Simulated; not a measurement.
# Stack of 1T-ZrSSe under 1T-ZnBr2, shifted by two thirds of the diagonal in a perpendicular field, part 3 of 3

Aim: how the stack of 1T-ZrSSe under 1T-ZnBr2, shifted by two thirds of the diagonal screens a field along its normal, and what the field does to its bands. A positive field points along +c.

Plane-wave DFT, PBE-D3(BJ), built-in PAW.

So far, gap along the path (eV): step 3 (atoms held, field 0, start network) 0.679; step 4 (field 0.1 V/Å) 0.685.

### 5. Single point, field -0.1 V/Å

Input file input.yaml:

```yaml
crystal:
  lattice:
    - [3.7142052652, 0.0, 0.0]
    - [-1.8571026326, 3.2165961145, 0.0]
    - [0.0, 0.0, 27.6319690172]
  atoms:
    - { symbol: Se, position: [0.6666666667, 0.3333333333, 0.3257096877] }
    - { symbol: Zr, position: [0.0, 0.0, 0.3851371422] }
    - { symbol: S, position: [0.3333333333, 0.6666666667, 0.4354673596] }
    - { symbol: Br, position: [0.3333333333, 0.6666666667, 0.5655879557] }
    - { symbol: Zn, position: [0.6666666667, 0.3333333333, 0.619880852] }
    - { symbol: Br, position: [0.0, 0.0, 0.6742903123] }
kpoints:
  mp_grid: { grid: [18, 18, 1] }
  band_path:
    path: [[0, 0, 0], [0.5, 0, 0], [0.33333333, 0.33333333, 0], [0, 0, 0]]
    npoints: 16
hamiltonian:
  xc: pbe
  dispersion: d3bj
scf:
  occupations: { method: fermi_dirac, width: 0.02585 }
  convergence: { dr2_threshold: 1.0e-10 }
efield:
  axis: 3
  dipole_correction: true
  ramp_position: 0.9602
  ramp_width: 0.0796
  amplitude: -0.1
output:
  write_potential: true
  write_density: true
  volumetric_format: npy
```

Command:

```bash
$ dft run input.yaml --threads 4 --pin off --max-ram 6144MiB --backend cpu --events-out ev --progress --plain --runs-dir out
```

Numbers of over 12 decimals in the logs are rounded to 6 here.

What it wrote:

```text
[...]
Crystal: 6 atoms, lattice volume = 330.122 Å³
Basis set: ecut = 420 eV, 6513 PW (Γ)
Bands: 36, of which v1, the nominal top of the filled ones, is band 30 counted from 1 (29 counted from 0)
Symmetry: 6 space group operations
[...]
k-points: 37 of 324 (time reversal used)
[...]
k-point 0: bands = [... 26 lower, -1.6223, -1.3166, -0.1957, -0.1957, 1.0537, 1.0537, 1.7653, 2.1969, ... 2 higher]
  k-point 1: bands = [... 26 lower, -1.6129, -1.2447, -0.4596, -0.3142, 1.1103, 1.1894, 1.8425, 2.3128, ... 2 higher]
  k-point 2: bands = [... 26 lower, -1.6094, -1.1978, -0.9284, -0.5627, 1.1246, 1.4852, 2.0321, 2.5841, ... 2 higher]
  k-point 36: bands = [... 26 lower, -2.3224, -2.1984, -2.1394, -2.0500, 1.7982, 2.2908, 2.5658, 2.6353, ... 2 higher]
[key lines of the parts left out:]
SCF converged after 15 iterations
Free energy (F): -19448.738619 eV
Fermi energy:    0.127391 eV
Dipole field:    D = -0.029778 V/Å  (p = -0.054326 e·Å, saw-weighted, corrected)
```

The job ended after 50 s (4 threads of Intel Xeon at 2.50GHz (Skylake/Cascade Lake), shared host; peak memory 0.97 GiB).

The dipole is -0.0543 e·Å, -0.0645 e·Å from its value without field, and the gap 0.674 eV.

### 6. Response, atoms held

This step: plane-wave DFT, PBE-D3(BJ), built-in PAW; response to a field along the normal, atoms held.

The dipoles give the slope, and the difference of two potentials shows where the field is screened.

Numbers from this step:

| Property | Result |
| --- | --- |
| equivalent conductor thickness p/(ε₀AE) | 9.780 Å |
| distance between the outer atoms | 9.632 Å |

Table of dipole of the cell by applied field:

```
applied field (V/Å)  dipole of the cell (e·Å)
            -0.1000                   -0.0543
             0.0000                    0.0102
             0.1000                    0.0748
```

Local field over the applied field, running mean. From the potentials at -0.1 and 0.1 V/Å; running mean over 2.8 Å. Table of local field over applied field by z:

```
z (Å)  local field over applied field
  4.5                           0.999
  5.0                           0.996
  5.5                           0.987
  6.0                           0.962
  6.5                           0.903
  7.0                           0.791
  7.5                           0.639
  8.0                           0.476
  8.5                           0.313
  9.0                           0.178
  9.5                          0.0915
 10.0                          0.0554
 10.5                          0.0478
 11.0                          0.0584
 11.5                           0.102
 12.0                           0.187
 12.5                           0.298
 13.0                           0.405
 13.5                           0.469
 14.0                           0.480
 14.5                           0.430
 15.0                           0.332
 15.5                           0.238
 16.0                           0.175
 16.5                           0.147
 17.0                           0.134
 17.5                           0.141
 18.0                           0.166
 18.5                           0.221
 19.0                           0.321
 19.5                           0.465
 20.0                           0.625
 20.5                           0.775
 21.0                           0.894
 21.5                           0.959
 22.0                           0.986
 22.5                           0.996
 23.0                           0.999
 23.5                           1.000
```

Electrons, planar mean, per unit field. Induced electron density against z:

```
z (Å)  induced electron density (e/Å³ per V/Å)
  4.5                                   4.4e-6
  5.0                                   1.5e-5
  5.5                                   4.7e-5
  6.0                                   1.4e-4
  6.5                                   4.1e-4
  7.0                                  0.00108
  7.5                                  0.00244
  8.0                                  0.00365
  8.5                                  0.00208
  9.0                                   6.4e-4
  9.5                                   5.9e-4
 10.0                                  -7.0e-4
 10.5                                  -1.2e-4
 11.0                                   3.2e-4
 11.5                                  -2.0e-4
 12.0                                  -3.2e-4
 12.5                                 -0.00241
 13.0                                 -0.00324
 13.5                                 -0.00128
 14.0                                   9.3e-4
 14.5                                  0.00290
 15.0                                  0.00239
 15.5                                   8.9e-4
 16.0                                   1.1e-4
 16.5                                 -0.00148
 17.0                                  -3.8e-4
 17.5                                  0.00111
 18.0                                   8.6e-4
 18.5                                  -6.6e-4
 19.0                                 -0.00154
 19.5                                 -0.00353
 20.0                                 -0.00273
 20.5                                 -0.00122
 21.0                                  -4.4e-4
 21.5                                  -1.5e-4
 22.0                                  -4.5e-5
 22.5                                  -1.3e-5
 23.0                                  -3.6e-6
 23.5                                  -9.9e-7
```

The smaller of the gaps on the path and on the k-mesh, counted as 0 under 0.03 eV. Gap against applied field:

```
applied field (V/Å)  gap (eV)
            -0.1000     0.674
             0.0000     0.679
             0.1000     0.685
```

By hand: between -0.1 and 0.1 V/Å the dipole changes by 0.1291 e·Å, a slope of 0.6457 e·Å²/V. A perfect conductor of thickness t has p = ε₀AEt, so t = 180.95 × 0.6457 / 11.947 = 9.78 Å (e/ε₀ = 180.95 V·Å, A in Å²).

The induced dipole is that of a conductor 9.78 Å thick.

### 7. Outcome

```json
{
 "gap without field": "0.679 eV",
 "ionisation energy, upper face": "5.69 eV",
 "electron affinity, upper face": "5.01 eV",
 "step between the vacuum levels": "-0.154 eV",
 "equivalent conductor thickness, atoms held": "9.78 Å"
}
```

The induced dipole equals that of a perfect conductor 9.78 Å thick, while the outer atoms lie 9.63 Å apart; an out-of-plane ε follows only once a thickness t is chosen, by 1 − 1/ε = 9.78 Å / t. The two faces differ: the vacuum level above lies 0.15 eV lower than the one below. The gap stays within 0.01 eV of 0.68 eV over the fields run, up to 0.1 V/Å in size. Semilocal functionals give gaps that are too small, and excitons are not included. Spin-orbit coupling is left out.

[Logs are printed without paths, hosts, clocks, repeated set-up lines and the standing remarks that a program may print on its own settings, such as how far it seeks lower states.]

[Hosts, paths, dates, database ids (printed as entryN), source tags and the programs' standing remarks are cut or masked in the printed files.]

[Maps of the electrostatic potential energy from the program leave out the sawtooth potential of an applied field or a dipole correction, so their vacuum need not be flat; planar profiles and work functions include it.]
